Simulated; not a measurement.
# How the conductance of ZrN/AlN/HfN changes with thickness, part 5 of 7

How fast does the current through ZrN/AlN/HfN fall with each added layer? The lower electrode is ZrN rock salt(111), the upper one HfN rock salt(111); the barrier is AlN wurtzite(0001) (whole bilayers). In the first transport cell, after relaxation, the nearest pair of electrode and barrier is N–Al at 2.63 Å, at a slant, at the lower face and Hf–N at 2.12 Å, along the normal, at the upper one. All share a net of side 3.253 Å, which strains the lower electrode by +0.0 %, the upper one by +1.6 % and the barrier by +3.9 %, against typed lattice constants near PBE's. The first steps treat the bulk electrodes alone.

PBE DFT, plane waves, PAW files (the session's first sound run).

So far, transmission at the Fermi level (a spin, zone mean): step 5 (transmission over a wide range of energy) 1.8e-4. Also channels of the lower lead: step 5 1.38.

### Step 6. Conductance, atomic planes in the barrier 4, gap between the electrodes 7.01 Å

Level of this step: PBE DFT, plane waves, PAW files; ballistic transmission by layer matching between semi-infinite leads.

System of this step: ZrN/AlN/HfN. The cell holds 34 atoms: 17 N, 7 Zr, 2 Al and 8 Hf. Cell: a = 3.253 Å, b = 3.253 Å, c = 57.397 Å, α = 90.0°, β = 90.0°, γ = 120.0°. Regions: left electrode, 15 atoms (8 N and 7 Zr); barrier, 4 atoms (2 N and 2 Al); right electrode, 15 atoms (8 Hf and 7 N). Vacuum lies along c.

The conductance needs T(E) within ten thermal energies of the Fermi level, on steps under 1.5 kT, and a finer mesh (30×30), since the current can rest on few wavevectors.

Input file input.yaml:

```yaml
crystal:
  lattice:
    - [3.253, 0.0, 0.0]
    - [-1.6265, 2.8171806385, 0.0]
    - [0.0, 0.0, 57.3968956101]
  atoms:
    - { symbol: "N", position: [0.66666667, 0.33333333, 0.1219578154] }
    - { symbol: Zr, position: [0.0, 0.0, 0.1450429321] }
    - { symbol: "N", position: [0.33333333, 0.66666667, 0.1681280488] }
    - { symbol: Zr, position: [0.66666667, 0.33333333, 0.1912131654] }
    - { symbol: "N", position: [0.0, 0.0, 0.2142982821] }
    - { symbol: Zr, position: [0.33333333, 0.66666667, 0.2373833988] }
    - { symbol: "N", position: [0.66666667, 0.33333333, 0.2604685154] }
    - { symbol: Zr, position: [0.0, 0.0, 0.2835536321] }
    - { symbol: "N", position: [0.33333333, 0.66666667, 0.3066387488] }
    - { symbol: Zr, position: [0.66666667, 0.33333333, 0.3297238654] }
    - { symbol: "N", position: [0.0, 0.0, 0.3528089821] }
    - { symbol: Zr, position: [0.33333333, 0.66666667, 0.3758940988] }
    - { symbol: "N", position: [0.66666667, 0.33333333, 0.3989792154] }
    - { symbol: Zr, position: [0.0, 0.0, 0.4220643321] }
    - { symbol: "N", position: [0.33333333, 0.66666667, 0.442008662] }
    - { symbol: "N", position: [0.66666667, 0.33333333, 0.4841562253] }
    - { symbol: Al, position: [0.0, 0.0, 0.4739626669] }
    - { symbol: "N", position: [0.0, 0.0, 0.5272880229] }
    - { symbol: Al, position: [0.66666667, 0.33333333, 0.518093824] }
    - { symbol: Hf, position: [0.0, 0.0, 0.5641576554] }
    - { symbol: "N", position: [0.33333333, 0.66666667, 0.5836246426] }
    - { symbol: Hf, position: [0.66666667, 0.33333333, 0.6062721458] }
    - { symbol: "N", position: [0.0, 0.0, 0.6289196491] }
    - { symbol: Hf, position: [0.33333333, 0.66666667, 0.6515671523] }
    - { symbol: "N", position: [0.66666667, 0.33333333, 0.6742146555] }
    - { symbol: Hf, position: [0.0, 0.0, 0.6968621588] }
    - { symbol: "N", position: [0.33333333, 0.66666667, 0.719509662] }
    - { symbol: Hf, position: [0.66666667, 0.33333333, 0.7421571652] }
    - { symbol: "N", position: [0.0, 0.0, 0.7648046684] }
    - { symbol: Hf, position: [0.33333333, 0.66666667, 0.7874521717] }
    - { symbol: "N", position: [0.66666667, 0.33333333, 0.8100996749] }
    - { symbol: Hf, position: [0.0, 0.0, 0.8327471781] }
    - { symbol: "N", position: [0.33333333, 0.66666667, 0.8553946814] }
    - { symbol: Hf, position: [0.66666667, 0.33333333, 0.8780421846] }
kpoints:
  mp_grid: { grid: [12, 12, 1] }
scf:
  occupations: { method: fermi_dirac, width: 0.1 }
  max_iter: 150
hamiltonian:
  xc: pbe
output:
  transmission:
    kmesh: [30, 30]
    e_range: [-0.26, 0.27]
    de: 0.0375
    leads: [[6, 8], [26, 28]]
```

Started as:

```sh
$ dft run input.yaml --threads 4 --pin off --max-ram 12288MiB --backend cpu --events-out ev --progress --plain --runs-dir out
```

Numbers of over 12 decimals in the logs are rounded to 6 here.

What it wrote:

```text
[...]
Crystal: 34 atoms, lattice volume = 526.002 Å³
Basis set: ecut = 420 eV, 10463 PW (Γ)
Bands: 230, of which v1, the nominal top of the filled ones, is band 192 counted from 1 (191 counted from 0)
Symmetry: 6 space group operations
[...]
k-points: 19 of 144 (time reversal used)
[...]
SCF iter   1: F=—  HF=-162712.367600 eV  |F-HF|=—  |Δ(HF+E_count)|=         —  Δρ=2.40e-2  dr2=8.78e2  ethr=1.77e-3  ⟨swp⟩=6.8  Hψ=17939  notcnv=0  defer=72
[...]
SCF iter  12: F=-162709.390949 eV  HF=-162709.390949 eV  |F-HF|=7.05e-8  |Δ(HF+E_count)|=   3.45e-8  Δρ=1.83e-6  dr2=8.37e-8  ethr=2.61e-11  ⟨swp⟩=13.6  Hψ=22072  notcnv=0
SCF 1 converged in 12 iterations: F = -162709.390949 eV  dr2 = 8.37e-8
[...]
transmission: 386 of 3822 steps passed
transmission: 768 of 3822 steps passed
[...]
transmission: 3822 of 3822 steps passed
SCF converged after 12 iterations
Free energy (F): -162709.390949 eV
[...]
Internal energy: -162708.983674 eV  (E = F + TS)
E sigma→0 (E₀):  -162709.187311 eV
Entropy (-TS):   -0.407275 eV (-11.979 meV/atom)
Fermi energy:    13.227675 eV
[...]
--- Band table (eV; the first three rows and the last of 19) ---
  k-point 0: bands = [... 188 lower, 13.0722, 13.0828, 13.0828, 13.1460, 13.1741, 13.1741, 13.2727, 13.4269, ... 34 higher]
  k-point 1: bands = [... 188 lower, 12.9491, 13.0622, 13.1894, 13.2147, 13.2246, 13.3094, 13.3608, 13.4047, ... 34 higher]
  k-point 2: bands = [... 188 lower, 12.8423, 12.9593, 13.0030, 13.4636, 13.4716, 13.5928, 13.6385, 13.6536, ... 34 higher]
  k-point 18: bands = [... 188 lower, 13.7484, 13.8141, 13.8926, 13.9219, 13.9278, 13.9532, 14.1085, 14.2216, ... 34 higher]
--- Transmission ---
  basis      : 85 plane waves across, 42 finite elements along
  points     : 91, standing for a mesh of 30 x 30
  filling    : by the input's occupations and mesh, since the crystals that have channels conduct as metals do. If one of these is a semiconductor, that mesh has misplaced its level
[...]
crystal 0  : Zr1N1, at the sites [6, 8], period 2.6500 Å, over 18.55 Å; its Hamiltonian steps by up to 54.8 meV: too much for a lead, lay more layers or, if its atoms are ordered, name the step of that order
[...]
filled         : 18.6 meV under the level at which it is neutral
    channels       : 1.353333e0 a spin
    conductance    : 1.1503e15 S/m² at 300 K; may be off by some 0.0 % by where its bands' edges are placed, 2.5 % from the k-mesh, 0.7 % from the distance to neutral
    slowest decay  : 0.0561 /Å at (0.3333, 0.3000)
[...]
filled         : 2.7 meV under the level at which it is neutral
    channels       : 1.366667e0 a spin
[...]
slowest decay  : 0.2597 /Å at (0.3333, 0.3333)
  junction   : crystal 0 to crystal 1, 16.12 to 40.14 Å
    transmission   : 1.966577e-2 a spin
    conductance    : 1.6673e13 S/m² at 300 K (1.6483e13 on every other point, 1.6675e13 on every other energy)
    error estimate : 0.0 % from the energy spacing and 0.0 % from band edges of the leads and from resonances (wavevectors taken as independent; lower de), 3.4 % from the k-mesh, 35.0 % from the steps of its leads' Hamiltonians or their offsets (lay more layers), 3.9 % from the distance to neutral
    resistance     : 5.9107e-2 Ω µm² beyond half of each lead's own
```

Wall time 3.9 min (4 threads of Arm Neoverse V2, shared host); peak memory 3.5 GiB; 15 min of CPU time.

This step gave:

- free energy: -162709.3909 eV
- Fermi energy: 13.23 eV
- transmission at the Fermi level (a spin, zone mean): 0.01967
- channels of the lower lead: 1.353
- channels of the upper lead: 1.367
- potential step in the lower lead: 54.8 meV
- ballistic conductance of the lower lead: 1.15e15 S/m²
- potential step in the upper lead: 36.2 meV
- ballistic conductance of the upper lead: 1.15e15 S/m²
- junction conductance: 1.67e13 S/m²
- error estimates by source, in the log's order: 0, 0, 3.4, 35, 3.9 %
- resistance-area product beyond the leads: 0.05911 Ω um²

One spin. Table of transmission, zone mean by energy, zero at the Fermi level:

| energy (eV) | transmission, zone mean |
| --- | --- |
| -0.260 | 0.0113 |
| -0.223 | 0.0134 |
| -0.185 | 0.0132 |
| -0.147 | 0.0142 |
| -0.110 | 0.0154 |
| -0.072 | 0.0177 |
| -0.035 | 0.0181 |
| 0.003 | 0.0197 |
| 0.040 | 0.0212 |
| 0.077 | 0.0231 |
| 0.115 | 0.0253 |
| 0.152 | 0.0276 |
| 0.190 | 0.0304 |
| 0.228 | 0.0335 |
| 0.265 | 0.0370 |

One spin. The open channels, zone mean by energy, zero at the Fermi level:

| energy (eV) | lower lead | upper lead |
| --- | --- | --- |
| -0.260 | 1.24 | 1.25 |
| -0.223 | 1.26 | 1.25 |
| -0.185 | 1.29 | 1.25 |
| -0.147 | 1.28 | 1.27 |
| -0.110 | 1.3 | 1.3 |
| -0.072 | 1.32 | 1.33 |
| -0.035 | 1.35 | 1.35 |
| 0.003 | 1.35 | 1.37 |
| 0.040 | 1.38 | 1.39 |
| 0.077 | 1.42 | 1.39 |
| 0.115 | 1.44 | 1.38 |
| 0.152 | 1.44 | 1.43 |
| 0.190 | 1.47 | 1.43 |
| 0.228 | 1.48 | 1.45 |
| 0.265 | 1.49 | 1.46 |

Transmission over k1 and k2. At 0.0025 eV from the Fermi level.

Ten even steps from '_' (0.0000) to '@' (0.0917), each cell a mean:
```
::::------==::........====----::::::........________........
::::==++**##++__......::******==--::::......__________......
::--++##@@@@##..........::##@@@@##==--::....____________....
..--++##@@%%**--__________::++%%@@%%**==::__________________
__..::--====--::..__________..--====--::..__________________
................________________....__..........____________
..........________________________________..................
::----__..________________..________________..__----::......
::--++**--..__________..........__..__________::****--::....
::::==%%%%==..________....__........________..--##@@**--::::
::::--**@@%%==..________..__::::::__..________::++@@@@++--::
::::::==**@@**--..________......::__....________::++@@##==::
::....::==##**::__________........__....__________..==##++--
::......::====....________________....______________....==--
....................________________________________........
______________........______________________________........
..____________..........::----::..__________..::----::......
..__________________::==**##%%##==..__________--++##%%##==::
::..______________....::==**%%@@@@++..________::##@@@@##++--
::......__________......::--==++####++........__++%%##++==--
::........________........::::----======........--++==----::
::::::::::::__..____::::::::::::::::::::::__....__::::::::::
```
Columns: k1 (b1) from -0.5 to 0.467; rows upwards: k2 (b2) from -0.5 to 0.467.

G = 1.7e13 S/m² (1/G = 0.0600 Ω µm²). The largest error estimate is 35 %, from the leads' potential steps. In the worse lead the potential repeats within 55 meV, which the program flags as too much for a lead, so G carries that doubt. By hand, Landauer's formula with T at one energy: G = (e²/h) ΣT / A = 3.874e-5 S × 0.0393 / 9.164 Å² = 1.7e13 S/m², with T summed over both spins. The printed value averages T over the Fermi window and is 1.0 times this.

### Step 7. Conductance, 38 atoms

System of this step: ZrN/AlN/HfN. The cell holds 38 atoms: 19 N, 7 Zr, 4 Al and 8 Hf. Cell: a = 3.253 Å, b = 3.253 Å, c = 62.293 Å, α = 90.0°, β = 90.0°, γ = 120.0°. Regions: left electrode, 15 atoms (8 N and 7 Zr); barrier, 8 atoms (4 N and 4 Al); right electrode, 15 atoms (8 Hf and 7 N). Vacuum lies along c.

Barrier layers are added or taken out in the middle, and the relaxed faces stay.

Input file input.yaml:

```yaml
crystal:
  lattice:
    - [3.253, 0.0, 0.0]
    - [-1.6265, 2.8171806385, 0.0]
    - [0.0, 0.0, 62.2926916273]
  atoms:
    - { symbol: "N", position: [0.66666667, 0.33333333, 0.1123727329] }
    - { symbol: Zr, position: [0.0, 0.0, 0.1336435112] }
    - { symbol: "N", position: [0.33333333, 0.66666667, 0.1549142895] }
    - { symbol: Zr, position: [0.66666667, 0.33333333, 0.1761850678] }
    - { symbol: "N", position: [0.0, 0.0, 0.197455846] }
    - { symbol: Zr, position: [0.33333333, 0.66666667, 0.2187266243] }
    - { symbol: "N", position: [0.66666667, 0.33333333, 0.2399974026] }
    - { symbol: Zr, position: [0.0, 0.0, 0.2612681808] }
    - { symbol: "N", position: [0.33333333, 0.66666667, 0.2825389591] }
    - { symbol: Zr, position: [0.66666667, 0.33333333, 0.3038097374] }
    - { symbol: "N", position: [0.0, 0.0, 0.3250805157] }
    - { symbol: Zr, position: [0.33333333, 0.66666667, 0.3463512939] }
    - { symbol: "N", position: [0.66666667, 0.33333333, 0.3676220722] }
    - { symbol: Zr, position: [0.0, 0.0, 0.3888928505] }
    - { symbol: "N", position: [0.33333333, 0.66666667, 0.4072696871] }
    - { symbol: "N", position: [0.66666667, 0.33333333, 0.4461047291] }
    - { symbol: Al, position: [0.0, 0.0, 0.4367123173] }
    - { symbol: "N", position: [0.0, 0.0, 0.485846651] }
    - { symbol: Al, position: [0.66666667, 0.33333333, 0.4765648594] }
    - { symbol: "N", position: [0.66666667, 0.33333333, 0.5255082676] }
    - { symbol: Al, position: [0.0, 0.0, 0.5162982595] }
    - { symbol: "N", position: [0.0, 0.0, 0.5644400765] }
    - { symbol: Al, position: [0.66666667, 0.33333333, 0.5559684811] }
    - { symbol: Hf, position: [0.0, 0.0, 0.5984119982] }
    - { symbol: "N", position: [0.33333333, 0.66666667, 0.6163490082] }
    - { symbol: Hf, position: [0.66666667, 0.33333333, 0.6372165666] }
    - { symbol: "N", position: [0.0, 0.0, 0.658084125] }
    - { symbol: Hf, position: [0.33333333, 0.66666667, 0.6789516833] }
    - { symbol: "N", position: [0.66666667, 0.33333333, 0.6998192417] }
    - { symbol: Hf, position: [0.0, 0.0, 0.7206868001] }
    - { symbol: "N", position: [0.33333333, 0.66666667, 0.7415543585] }
    - { symbol: Hf, position: [0.66666667, 0.33333333, 0.7624219168] }
    - { symbol: "N", position: [0.0, 0.0, 0.7832894752] }
    - { symbol: Hf, position: [0.33333333, 0.66666667, 0.8041570336] }
    - { symbol: "N", position: [0.66666667, 0.33333333, 0.825024592] }
    - { symbol: Hf, position: [0.0, 0.0, 0.8458921503] }
    - { symbol: "N", position: [0.33333333, 0.66666667, 0.8667597087] }
    - { symbol: Hf, position: [0.66666667, 0.33333333, 0.8876272671] }
kpoints:
  mp_grid: { grid: [12, 12, 1] }
scf:
  occupations: { method: fermi_dirac, width: 0.1 }
  max_iter: 150
hamiltonian:
  xc: pbe
output:
  transmission:
    kmesh: [30, 30]
    e_range: [-0.26, 0.27]
    de: 0.0375
    leads: [[6, 8], [30, 32]]
```

What it wrote:

```text
[...]
Crystal: 38 atoms, lattice volume = 570.868 Å³
Basis set: ecut = 420 eV, 11369 PW (Γ)
Bands: 240, of which v1, the nominal top of the filled ones, is band 200 counted from 1 (199 counted from 0)
Symmetry: 6 space group operations
[...]
k-points: 19 of 144 (time reversal used)
[...]
SCF iter   1: F=—  HF=-164561.099353 eV  |F-HF|=—  |Δ(HF+E_count)|=         —  Δρ=2.41e-2  dr2=1.16e3  ethr=1.77e-3  ⟨swp⟩=7.5  Hψ=19839  notcnv=0  defer=84
[...]
SCF iter  12: F=-164557.723116 eV  HF=-164557.723117 eV  |F-HF|=6.56e-8  |Δ(HF+E_count)|=   8.61e-8  Δρ=2.85e-6  dr2=9.34e-8  ethr=2.51e-11  ⟨swp⟩=15.4  Hψ=27302  notcnv=0
SCF 1 converged in 12 iterations: F = -164557.723116 eV  dr2 = 9.34e-8
[...]
transmission: 431 of 4277 steps passed
transmission: 862 of 4277 steps passed
[...]
transmission: 4277 of 4277 steps passed
SCF converged after 12 iterations
Free energy (F): -164557.723116 eV
[...]
Internal energy: -164557.315201 eV  (E = F + TS)
E sigma→0 (E₀):  -164557.519159 eV
Entropy (-TS):   -0.407915 eV (-10.735 meV/atom)
Fermi energy:    12.830564 eV
[...]
--- Band table (eV; the first three rows and the last of 19) ---
  k-point 0: bands = [... 196 lower, 12.6761, 12.6865, 12.6865, 12.7485, 12.7774, 12.7774, 12.8754, 13.0322, ... 36 higher]
  k-point 1: bands = [... 196 lower, 12.5482, 12.6655, 12.7922, 12.8187, 12.8284, 12.9141, 12.9641, 13.0079, ... 36 higher]
  k-point 2: bands = [... 196 lower, 12.4455, 12.5647, 12.6014, 13.0640, 13.0787, 13.1961, 13.2432, 13.2572, ... 36 higher]
  k-point 18: bands = [... 196 lower, 13.3517, 13.4171, 13.4972, 13.5256, 13.5318, 13.5519, 13.7120, 13.8277, ... 36 higher]
--- Transmission ---
  basis      : 85 plane waves across, 47 finite elements along
  points     : 91, standing for a mesh of 30 x 30
[...]
filled         : 22.1 meV under the level at which it is neutral
    channels       : 1.366667e0 a spin
[...]
slowest decay  : 0.0615 /Å at (0.3333, 0.3000)
[...]
filled         : 3.1 meV under the level at which it is neutral
    channels       : 1.366667e0 a spin
[...]
slowest decay  : 0.2598 /Å at (0.3333, 0.3333)
  junction   : crystal 0 to crystal 1, 16.43 to 45.03 Å
    transmission   : 1.879396e-4 a spin
[...]
resistance     : 6.2607e0 Ω µm² beyond half of each lead's own
```

Elapsed: 4.3 min, on 4 threads; peak memory 3.9 GiB; 16 min of CPU time.

This step gave:

* free energy: -164557.7231 eV
* Fermi energy: 12.83 eV
* transmission at the Fermi level (a spin, zone mean): 1.88e-4
* channels of the lower lead: 1.367
* potential step in the lower lead: 12.7 meV
* potential step in the upper lead: 36.1 meV
* junction conductance: 1.60e11 S/m²
* error estimates by source, in the log's order: 0.1, 1.5, 6.4, 23.6, 1.1 %
* resistance-area product beyond the leads: 6.261 Ω um²

One spin. The transmission, zone mean by energy, zero at the Fermi level:

| energy (eV) | transmission, zone mean |
| --- | --- |
| -0.260 | 1.7e-4 |
| -0.223 | 2.0e-4 |
| -0.185 | 1.7e-4 |
| -0.147 | 1.7e-4 |
| -0.110 | 1.8e-4 |
| -0.072 | 2.0e-4 |
| -0.035 | 1.8e-4 |
| 0.003 | 1.9e-4 |
| 0.040 | 1.9e-4 |
| 0.077 | 2.0e-4 |
| 0.115 | 2.2e-4 |
| 0.152 | 2.2e-4 |
| 0.190 | 2.2e-4 |
| 0.228 | 2.3e-4 |
| 0.265 | 2.3e-4 |

One spin. Open channels, zone mean against energy, zero at the Fermi level:

| energy (eV) | lower lead | upper lead |
| --- | --- | --- |
| -0.260 | 1.24 | 1.25 |
| -0.223 | 1.26 | 1.25 |
| -0.185 | 1.29 | 1.25 |
| -0.147 | 1.29 | 1.27 |
| -0.110 | 1.3 | 1.3 |
| -0.072 | 1.31 | 1.33 |
| -0.035 | 1.35 | 1.35 |
| 0.003 | 1.37 | 1.37 |
| 0.040 | 1.37 | 1.39 |
| 0.077 | 1.39 | 1.39 |
| 0.115 | 1.44 | 1.38 |
| 0.152 | 1.44 | 1.43 |
| 0.190 | 1.47 | 1.43 |
| 0.228 | 1.48 | 1.45 |
| 0.265 | 1.49 | 1.46 |

Transmission over k1 and k2. At 0.0025 eV from the Fermi level.

Ten even steps from '0' (0.00 × 1e-3) to '9' (2.23 × 1e-3), each cell a mean:
```
000000000000000000000110110000
000110000000001100000010011000
000133100000013310000111000100
100023310000012431000111000011
100002221000001221000100000000
000000011000000110000000111111
100000000000000000000000110001
000000000000010000000000000000
000000000001212210000000000000
000122100001125422000011221000
000134321000218961100012342100
000012211000022662110001122100
000000100000011221210000000000
000000000000000012100000000000
100001100000000000000000000000
111111100000001100000010000000
000101000000012210000012210000
111000001110013320000001332000
001100011100002331000000233100
000011011000000111000000011100
000001001100000000000000000000
000001100100000000000100100000
```
Columns: k1 (b1) from -0.5 to 0.467; rows upwards: k2 (b2) from -0.5 to 0.467.

G = 1.6e11 S/m² (1/G = 6.26 Ω µm²), 0.0096 times the step before of this kind. The largest error estimate is 24 %, from the leads' potential steps. In the worse lead the potential repeats within 36 meV, which the program flags as too much for a lead, so G carries that doubt.

(Part 5 of 7 ends here.)

[Logs are printed without paths, hosts, clocks, repeated set-up lines and the standing remarks that a program may print on its own settings, such as how far it seeks lower states.]

[Hosts, paths, dates, database ids (printed as entryN), source tags and the programs' standing remarks are cut or masked in the printed files.]
